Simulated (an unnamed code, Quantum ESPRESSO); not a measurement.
# Nb(100), 5 layers, one monolayer of Au on bridge sites: vacuum level and surface dipole, part 2 of 6

Wanted: work functions and the surface dipole of Nb(100), 5 layers, one monolayer of Au on bridge sites at several levels, with their cost.

Quantum ESPRESSO 7.5; plane-wave DFT, PBE, GBRV ultrasoft pseudopotentials; geometry and cross-check by the unnamed code with PAW datasets.

So far. Step 2 (Geometry from the unnamed code): The relaxation lowers the energy by 41 meV an atom. Held were the atoms numbered 1, 2 and 3; the forces quoted are those on the free ones.

## Step 3: Ground state

A dipole correction (tefield, dipfield, eamp = 0) lets each face keep its own vacuum level; its ramp sits in the vacuum at emaxpos, and symmetry is switched off.

Level of this step: plane-wave DFT, PBE, GBRV ultrasoft pseudopotentials (Quantum ESPRESSO 7.5).

scf.in reads:

```
&control
  prefix = 'scf'
  outdir = './out'
  pseudo_dir = './pseudo'
  calculation = 'scf'
  tprnfor = .true.
  tefield = .true.
  dipfield = .true.
/
&system
  ibrav = 0
  nat = 6
  ntyp = 2
  ecutwfc = 40
  ecutrho = 200
  occupations = 'smearing'
  smearing = 'mv'
  degauss = 0.02
  edir = 3
  emaxpos = 0.97
  eopreg = 0.04
  eamp = 0.0
/
&electrons
  conv_thr = 1e-07
  mixing_beta = 0.4
  electron_maxstep = 120
  mixing_mode = 'local-TF'
/
ATOMIC_SPECIES
  Nb  92.9064  nb_pbe_v1.uspp.F.UPF
  Au  196.9666  au_pbe_v1.uspp.F.UPF
CELL_PARAMETERS angstrom
  3.30000000000000 0.00000000000000 0.00000000000000
  0.00000000000000 3.30000000000000 0.00000000000000
  0.00000000000000 0.00000000000000 25.60000000000000
ATOMIC_POSITIONS crystal
  Nb  0.000000000000 0.000000000000 0.324218750000
  Nb  0.500000000000 0.500000000000 0.388671875000
  Nb  0.000000000000 0.000000000000 0.453125000000
  Nb  0.500000000000 0.500000000000 0.518495429662
  Nb  0.000000000000 0.000000000000 0.579721578062
  Au  0.500000000000 0.000000000000 0.665259809139
K_POINTS automatic
  8 8 1 0 0 0
```

Started as:

```sh
$ OMP_NUM_THREADS=1 mpirun -n 4 pw.x -nk 4 -in scf.in > scf.out
```

The log of the run:

```text
Program PWSCF v.7.5 starts
[citation notice left out]

     Parallel version (MPI & OpenMP), running on       4 processor cores
     Number of MPI processes:                 4
     Threads/MPI process:                     1

     MPI processes distributed on     1 nodes
[...]
Current dimensions of program PWSCF are:
     Max number of different atomic species (ntypx) = 10
     Max number of k-points (npk) =  40000
     Max angular momentum in pseudopotentials (lmaxx) =  4
     Presently no symmetry can be used with electric field

     K-points division:     npool     =       4
     Subspace diagonalization in iterative solution of the eigenvalue problem:
     a serial algorithm will be used

     G-vector sticks info
     --------------------
     sticks:   dense  smooth     PW     G-vecs:    dense   smooth      PW
     Sum         621     497    145                89773    64403   10941

     Using Slab Decomposition

     bravais-lattice index     =            0
     lattice parameter (alat)  =       6.2361  a.u.
     unit-cell volume          =    1881.3277 (a.u.)^3
     number of atoms/cell      =            6
     number of atomic types    =            2
     number of electrons       =        76.00
     number of Kohn-Sham states=           46
     kinetic-energy cutoff     =      40.0000  Ry
     charge density cutoff     =     200.0000  Ry
     scf convergence threshold =      1.0E-07
     mixing beta               =       0.4000
     number of iterations used =            8  local-TF  mixing
     Exchange-correlation= SLA  PW   PBE  PBE
                           (   1   4   3   4   0   0   0)

     celldm(1)=   6.236096  celldm(2)=   0.000000  celldm(3)=   0.000000
     celldm(4)=   0.000000  celldm(5)=   0.000000  celldm(6)=   0.000000

     crystal axes: (cart. coord. in units of alat)
               a(1) = (   1.000000   0.000000   0.000000 )
               a(2) = (   0.000000   1.000000   0.000000 )
               a(3) = (   0.000000   0.000000   7.757576 )

     reciprocal axes: (cart. coord. in units 2 pi/alat)
               b(1) = (  1.000000  0.000000  0.000000 )
               b(2) = (  0.000000  1.000000  0.000000 )
               b(3) = (  0.000000  0.000000  0.128906 )

     PseudoPot. # 1 for Nb read from file:
     ./pseudo/nb_pbe_v1.uspp.F.UPF
     Pseudo is Ultrasoft + core correction, Zval = 13.0
     Generated by new atomic code, or converted to UPF format
     Using radial grid of  887 points,  6 beta functions with:
                l(1) =   0
                l(2) =   0
                l(3) =   1
                l(4) =   1
                l(5) =   2
                l(6) =   2
     Q(r) pseudized with  6 coefficients,  rinner =    1.000   1.000   1.000
                                                       1.000   1.000

     PseudoPot. # 2 for Au read from file:
     ./pseudo/au_pbe_v1.uspp.F.UPF
     Pseudo is Ultrasoft + core correction, Zval = 11.0
     Generated by new atomic code, or converted to UPF format
     Using radial grid of  985 points,  7 beta functions with:
                l(1) =   0
                l(2) =   0
                l(3) =   1
                l(4) =   1
                l(5) =   2
                l(6) =   2
                l(7) =   3
     Q(r) pseudized with  6 coefficients,  rinner =    1.900   1.900   1.900
                                                       1.900   1.900   1.900
                                                       1.900

     atomic species   valence    mass     pseudopotential
     Nb               13.00    92.90640     Nb( 1.00)
     Au               11.00   196.96660     Au( 1.00)

     No symmetry found

   Cartesian axes

     site n.     atom                  positions (alat units)
         1        Nb     tau(   1) = (   0.0000000   0.0000000   2.5151515  )
         2        Nb     tau(   2) = (   0.5000000   0.5000000   3.0151515  )
         3        Nb     tau(   3) = (   0.0000000   0.0000000   3.5151515  )
         4        Nb     tau(   4) = (   0.5000000   0.5000000   4.0222676  )
         5        Nb     tau(   5) = (   0.0000000   0.0000000   4.4972341  )
         6        Au     tau(   6) = (   0.5000000   0.0000000   5.1608034  )

     number of k points=    34  Marzari-Vanderbilt smearing, width (Ry)=  0.0200
                       cart. coord. in units 2pi/alat
        k(    1) = (   0.0000000   0.0000000   0.0000000), wk =   0.0312500
        k(    2) = (   0.0000000   0.1250000   0.0000000), wk =   0.0625000
        k(    3) = (   0.0000000   0.2500000   0.0000000), wk =   0.0625000
        k(    4) = (   0.0000000   0.3750000   0.0000000), wk =   0.0625000
        k(    5) = (   0.0000000  -0.5000000   0.0000000), wk =   0.0312500
        k(    6) = (   0.1250000   0.0000000   0.0000000), wk =   0.0625000
        k(    7) = (   0.1250000   0.1250000   0.0000000), wk =   0.0625000
        k(    8) = (   0.1250000   0.2500000   0.0000000), wk =   0.0625000
        k(    9) = (   0.1250000   0.3750000   0.0000000), wk =   0.0625000
        k(   10) = (   0.1250000  -0.5000000   0.0000000), wk =   0.0625000
[...]
k(   34) = (  -0.5000000  -0.5000000   0.0000000), wk =   0.0312500

     Dense  grid:    89773 G-vectors     FFT dimensions: (  30,  30, 225)

     Smooth grid:    64403 G-vectors     FFT dimensions: (  25,  25, 200)

     Check: negative core charge=   -0.000004

     Initial potential from superposition of free atoms

     starting charge      75.9862, renormalised to      76.0000

     negative rho (up, down):  4.571E-03 0.000E+00

     Adding external electric field

     Computed dipole along edir(3) :
        Dipole               -0.0192 Ry au,         -0.0489 Debye
        Dipole field         -0.0001 Ry au,

        Potential amp.        0.0119 Ry
        Total length         46.4419 bohr

     Starting wfcs are   74 randomized atomic wfcs

     Self-consistent Calculation

     iteration #  1     ecut=    40.00 Ry     beta= 0.40
     Davidson diagonalization with overlap
     ethr =  1.00E-02,  avg # of iterations =  2.0

     negative rho (up, down):  2.110E-03 0.000E+00

     Adding external electric field

     Computed dipole along edir(3) :
        Dipole               -0.0271 Ry au,         -0.0688 Debye
        Dipole field         -0.0002 Ry au,

[...]
Dipole               -0.0632 Ry au,         -0.1606 Debye
[...]
total energy              =    -704.42974551 Ry
     estimated scf accuracy    <       0.00028238 Ry

     iteration # 18     ecut=    40.00 Ry     beta= 0.40
[...]
negative rho (up, down):  4.095E-03 0.000E+00

[...]
Dipole               -0.0693 Ry au,         -0.1760 Debye
[...]
total energy              =    -704.42974495 Ry
     estimated scf accuracy    <       0.00013376 Ry

     iteration # 19     ecut=    40.00 Ry     beta= 0.40
[...]
negative rho (up, down):  4.508E-03 0.000E+00

[...]
Dipole               -0.0715 Ry au,         -0.1817 Debye
[...]
total energy              =    -704.42974431 Ry
     estimated scf accuracy    <       0.00001361 Ry

     iteration # 20     ecut=    40.00 Ry     beta= 0.40
[...]
negative rho (up, down):  4.691E-03 0.000E+00

[...]
Dipole               -0.0730 Ry au,         -0.1854 Debye
[...]
total energy              =    -704.42974562 Ry
     estimated scf accuracy    <       0.00000636 Ry

     iteration # 21     ecut=    40.00 Ry     beta= 0.40
[...]
negative rho (up, down):  4.660E-03 0.000E+00

[...]
Dipole               -0.0732 Ry au,         -0.1862 Debye
[...]
total energy              =    -704.42974626 Ry
     estimated scf accuracy    <       0.00000066 Ry

     iteration # 22     ecut=    40.00 Ry     beta= 0.40
[...]
negative rho (up, down):  4.675E-03 0.000E+00

[...]
Dipole               -0.0730 Ry au,         -0.1857 Debye
[...]
total energy              =    -704.42974635 Ry
     estimated scf accuracy    <       0.00000037 Ry

     iteration # 23     ecut=    40.00 Ry     beta= 0.40
[...]
negative rho (up, down):  4.676E-03 0.000E+00

[...]
Dipole               -0.0737 Ry au,         -0.1874 Debye
[...]
total energy              =    -704.42974636 Ry
     estimated scf accuracy    <       0.00000124 Ry

     iteration # 24     ecut=    40.00 Ry     beta= 0.40
[...]
negative rho (up, down):  4.612E-03 0.000E+00

[...]
Dipole               -0.0736 Ry au,         -0.1872 Debye
[...]
End of self-consistent calculation

          k = 0.0000 0.0000 0.0000 (  8041 PWs)   bands (ev):

   -50.6649 -50.5683 -50.0336 -49.8462 -49.6801 -26.8209 -26.7264 -26.6495
   -26.6459 -26.5883 -26.5715 -26.3009 -26.1204 -26.1191 -25.9926 -25.7497
   -25.7443 -25.5904 -25.4752 -25.4668  -1.4739  -0.7523  -0.2466   0.2025
     0.6440   0.7195   0.9032   1.0465   1.2846   1.6185   1.7276   1.7467
     2.4140   3.1830   4.4491   4.5891   4.5896   4.7398   4.8033   4.8278
     5.0773   5.3282   5.4284   5.4306   5.9802   6.6447

          k = 0.0000 0.1250 0.0000 (  8031 PWs)   bands (ev):

   -50.6600 -50.5628 -50.0227 -49.8472 -49.6869 -26.8313 -26.7415 -26.6978
   -26.6428 -26.6353 -26.5551 -26.2734 -26.2155 -26.1043 -25.9134 -25.7989
   -25.7580 -25.5504 -25.5006 -25.4927  -1.2203  -0.5395  -0.1762   0.3751
     0.7276   0.7657   1.0895   1.1248   1.2624   1.6133   1.6686   2.0501
     2.5975   3.1708   4.2007   4.2339   4.2648   4.4447   4.8845   4.9020
     4.9523   5.0686   5.8375   6.0109   6.0942   6.2903

          k = 0.0000 0.2500 0.0000 (  8055 PWs)   bands (ev):

   -50.6483 -50.5495 -49.9928 -49.8516 -49.7051 -26.8669 -26.8200 -26.7749
   -26.7473 -26.6008 -26.5140 -26.3193 -26.2663 -26.0551 -25.8754 -25.8308
   -25.7803 -25.5714 -25.5430 -25.5007  -0.6579  -0.1426   0.1339   0.6710
     0.7468   0.9025   1.1641   1.4061   1.4867   1.5008   1.9215   2.6508
     2.9995   3.5796   3.6553   3.7259   4.1363   4.3944   4.4679   4.6310
     4.8548   5.6342   5.8711   6.1588   6.2895   6.4013

          k = 0.0000 0.3750 0.0000 (  8080 PWs)   bands (ev):

   -50.6366 -50.5360 -49.9533 -49.8627 -49.7262 -26.9240 -26.9120 -26.8431
   -26.8184 -26.5660 -26.4710 -26.3966 -26.2834 -25.9744 -25.8949 -25.8158
   -25.8116 -25.6670 -25.5350 -25.5027  -0.2956   0.0349   0.4318   0.7655
     0.8066   0.9190   1.3129   1.3653   1.8168   2.0236   2.6394   3.0356
     3.1264   3.1824   3.7975   3.9481   4.0628   4.2075   4.5704   4.9040
     5.1853   5.4290   5.8212   6.0852   6.3720   6.4848

          k = 0.0000-0.5000 0.0000 (  8084 PWs)   bands (ev):

   -50.6317 -50.5305 -49.9286 -49.8746 -49.7360 -26.9560 -26.9432 -26.8836
   -26.8318 -26.5514 -26.4527 -26.4328 -26.2882 -25.9093 -25.8987 -25.8514
   -25.8010 -25.7226 -25.5234 -25.5123  -0.2008   0.1122   0.2938   0.7733
     0.8576   1.0050   1.2428   1.5089   1.9638   2.5757   2.9878   2.9889
     3.1805   3.4133   3.8353   3.9608   3.9884   4.0072   4.6823   4.7539
     5.1914   5.2482   6.1182   6.3691   6.5364   6.7481

          k = 0.1250 0.0000 0.0000 (  8031 PWs)   bands (ev):

   -50.6600 -50.5627 -50.0227 -49.8472 -49.6869 -26.8313 -26.7421 -26.7013
   -26.6316 -26.6268 -26.5725 -26.2727 -26.2167 -26.1029 -25.9136 -25.8038
   -25.7525 -25.5505 -25.5015 -25.4919  -1.1833  -0.4837  -0.0615   0.2540
     0.5372   0.8757   1.0728   1.2726   1.2903   1.6579   1.6851   1.8337
     2.4325   3.2707   4.2042   4.2207   4.2688   4.4491   4.8474   4.9072
     4.9204   5.0541   5.8911   6.0109   6.0204   6.2505

[...]
the Fermi energy is     4.3881 ev

!    total energy              =    -704.42974636 Ry
     estimated scf accuracy    <       0.00000005 Ry
     smearing contrib. (-TS)   =      -0.00016498 Ry
     internal energy E=F+TS    =    -704.42958138 Ry

     The total energy is F=E-TS. E is the sum of the following terms:
     one-electron contribution =   -5660.49087781 Ry
     hartree contribution      =    2841.36727916 Ry
     xc contribution           =    -153.98296234 Ry
     ewald contribution        =    2268.67694340 Ry
     electric field correction =       0.00003622 Ry

     convergence has been achieved in  24 iterations

     negative rho (up, down):  4.612E-03 0.000E+00

     Forces acting on atoms (cartesian axes, Ry/au):

     atom    1 type  1   force =    -0.00000011   -0.00000011    0.04679071
     atom    2 type  1   force =    -0.00000008    0.00000005   -0.04722274
     atom    3 type  1   force =    -0.00000001   -0.00000001    0.00124370
     atom    4 type  1   force =    -0.00000008    0.00000004    0.00112774
     atom    5 type  1   force =     0.00000012    0.00000003   -0.00134262
     atom    6 type  2   force =     0.00000016   -0.00000001   -0.00059680

     Total force =     0.066516     Total SCF correction =     0.000508

[...]
=------------------------------------------------------------------------------=
   JOB DONE.
=------------------------------------------------------------------------------=
[key lines of the parts left out:]
Dipole field         -0.0005 Ry au,
```

Numbers from this step:

```
free energy             : -9584.2550 eV
Fermi energy            : 4.388 eV
dipole along the normal : -0.03897 e·Å
```

By routine:

```tsv
routine	calls
PWSCF	1
electrons	1
c_bands	24
cegterg	216
h_psi	889
fftw	54642
vloc_psi	889
sum_band	24
calbec	1141
h_psi:calbec	889
add_vuspsi	889
mix_rho	24
s_psi	889
newd	25
```

The run needed 24 iterations to bring the estimated error under 1e-07 Ry; the largest force on any atom, held or free, is 1.21 eV/Å.

## Step 4: Potential by pp.x

plot_num = 11 writes the bare and Hartree potential. It leaves out exchange and correlation, which fade slowly, so it flattens close to the surface.

pot.in reads:

```
&inputpp
  prefix = 'scf'
  outdir = './out'
  filplot = 'pot.dat'
  plot_num = 11
/
```

Started as:

```sh
$ OMP_NUM_THREADS=1 mpirun -n 4 pp.x -in pot.in > pot.out
```

The log of the run:

```text
[banner, memory and clock lines left out]
Program POST-PROC v.7.5 starts

          URL

     ./out/scf.save/

     IMPORTANT: XC functional enforced from input :
     Exchange-correlation= PBE
                           (   1   4   3   4   0   0   0)
     Any further DFT definition will be discarded
     Please, verify this is what you really want

     Check: negative core charge=   -0.000004

     negative rho (up, down):  4.612E-03 0.000E+00

     Adding external electric field

     Computed dipole along edir(3) :
        Dipole               -0.0736 Ry au,         -0.1872 Debye
        Dipole field         -0.0005 Ry au,

        Potential amp.        0.0457 Ry
        Total length         46.4419 bohr

     Calling punch_plot, plot_num =  11

     Adding external electric field

     Computed dipole along edir(3) :
        Dipole               -0.0736 Ry au,         -0.1872 Debye
        Dipole field         -0.0005 Ry au,

        Potential amp.        0.0457 Ry
        Total length         46.4419 bohr

     Writing data to file  pot.dat
     Message from routine chdens:
     namelist plot not found or invalid, exiting
```

Numbers from this step:

| Property | Result |
| --- | --- |
| work function of the upper face | 4.400 eV |
| slope of the potential above | 9.39e-5 eV/Å |
| upper vacuum line continued to the top atoms, over the Fermi level | 4.399 eV |
| work function of the lower face | 3.751 eV |
| slope of the potential below | -0.001357 eV/Å |
| lower vacuum line continued to the bottom atoms, over the Fermi level | 3.743 eV |

The potential energy, planar mean oscillates, so the rows of the table below give means over windows of 1.59 Å about each position, cut where the curve ends. Its maxima inside the range that stand out by 2 % of the span (Å: eV): 9.1: -6.57, 10.8: -6.70, 12.4: -6.30, 14.0: -8.17, 17.1: 0.586. Its minima: 8.3: -21.7, 9.9: -21.2, 11.6: -21.4, 13.3: -21.3, 14.8: -21.7, 17.5: -0.129.

Electrostatic potential energy of an electron, with the sawtooth; zero at the Fermi level. The potential energy, planar mean by z; means over each step:

```tsv
z (Å)	potential energy, planar mean (eV)
0.80	3.77
2.39	3.75
3.98	3.74
5.57	3.54
7.16	-1.63
8.75	-14.0
10.34	-13.9
11.93	-13.9
13.52	-14.5
15.11	-12.7
16.70	0.0554
18.29	2.58
19.88	4.37
21.47	4.40
23.06	4.40
24.65	4.33
```

Electrostatic potential energy in the ca plane at fractional y = 0.000, with atoms of Nb and Au within 0.2 Å of it. With pseudopotentials it is smooth inside the atoms' cores, unlike the true potential.

Values in eV, 5 rows by 16 columns, each cell a mean:
```
 -92  -18   -2  -75  -44    0  -52  -69   -4   -1    3    4    4    4    4    4
  -9   -1    1   -7   -4    1   -5   -7   -5   -4   -1    4    4    4    4    4
   0    2    1    1    1    1    1    0   -4    2   -2    4    4    4    4    4
 -26   -4    0  -21  -12    1  -14  -20   -5   -6    0    4    4    4    4    4
-117  -26   -4  -96  -60   -1  -69  -88   -3    1    3    4    4    4    4    4
```
Columns run along c (16.0 Å, from fractional 0.31 to 0.93 of the cell; values clipped at the 3rd and 97th percentile), rows up along a (3.3 Å). Atoms in or near the plane, at fractional coordinates: Nb at (0.32, 0.00), Nb at (0.45, 0.00), Nb at (0.58, 0.00), Au at (0.67, 0.50).

The vacuum is flat to 1.4 meV/Å, so its level is well defined. Inside the slab the curve depends on the local part of the pseudopotentials; only the vacuum level has a meaning of its own.

## Step 5: Planar and running averages

A running mean over one period damps the atomic wiggles and leaves the mean of this pseudopotential's potential.

avg.in reads:

```
1
pot.dat
1.0
621
3
3.1180481056
```

Started as:

```sh
$ OMP_NUM_THREADS=1 average.x < avg.in > avg.out
```

The log of the run:

```text
[banner, memory and clock lines left out]
Program AVERAGE v.7.5 starts

          URL

     Reading header from file  pot.dat
     Reading data from file  pot.dat
     Output written to file avg.dat

[...]
```

This step gave:

| Quantity | Value |
| --- | --- |
| average.x's running mean inside the slab, on the run's own zero | -9.523 eV |
| mean potential by an exact Fourier window inside the slab, on the run's own zero | -9.523 eV |

Electrostatic potential energy of an electron, with the sawtooth; zero at the Fermi level; window 1.6500 Å. Table of potential energy by z:

```tsv
z (Å)	planar mean (eV)	running mean (eV)
0.0	3.91	3.98
0.5	3.75	3.82
1.0	3.75	3.75
1.5	3.75	3.75
2.0	3.75	3.75
2.5	3.75	3.75
3.0	3.75	3.75
3.5	3.75	3.75
4.0	3.75	3.74
4.5	3.73	3.73
5.0	3.71	3.68
5.5	3.63	3.56
6.0	3.42	3.25
6.5	2.85	2.40
7.0	1.33	-0.194
7.5	-3.09	-6.51
8.0	-16.8	-12.3
8.5	-19.6	-13.9
9.0	-7.48	-14.0
9.5	-12.5	-13.9
10.0	-21.1	-13.8
10.5	-10.2	-13.9
11.0	-9.13	-13.9
11.5	-20.8	-13.9
12.0	-14.1	-13.7
12.5	-6.46	-13.5
13.0	-17.4	-13.8
13.5	-18.7	-14.3
14.0	-8.16	-15.1
14.5	-16.4	-14.7
15.0	-20.1	-13.1
15.5	-5.74	-8.76
16.0	-0.0828	-2.71
16.5	-0.288	-0.102
17.0	0.587	0.112
17.5	-0.124	0.817
18.0	1.74	1.85
18.5	3.73	3.13
19.0	4.23	4.04
19.5	4.35	4.31
20.0	4.39	4.38
20.5	4.40	4.39
21.0	4.40	4.40
21.5	4.40	4.40
22.0	4.40	4.40
22.5	4.40	4.40
23.0	4.40	4.40
23.5	4.40	4.40
24.0	4.40	4.40
24.5	4.40	4.35
25.0	4.29	4.21
25.5	3.98	4.01
```

Where the running mean is not flat inside, average.x's window, rounded to the grid, doesn't match the spacings there.

(Part 2 of 6 ends here.)

[Logs are printed without paths, hosts, clocks, repeated set-up lines and the standing remarks that a program may print on its own settings, such as how far it seeks lower states.]

[Hosts, paths, dates, database ids (printed as entryN), source tags and the programs' standing remarks are cut or masked in the printed files.]

[Maps of the electrostatic potential energy from the unnamed code leave out the sawtooth potential of an applied field or a dipole correction, so their vacuum need not be flat; planar profiles and work functions include it.]
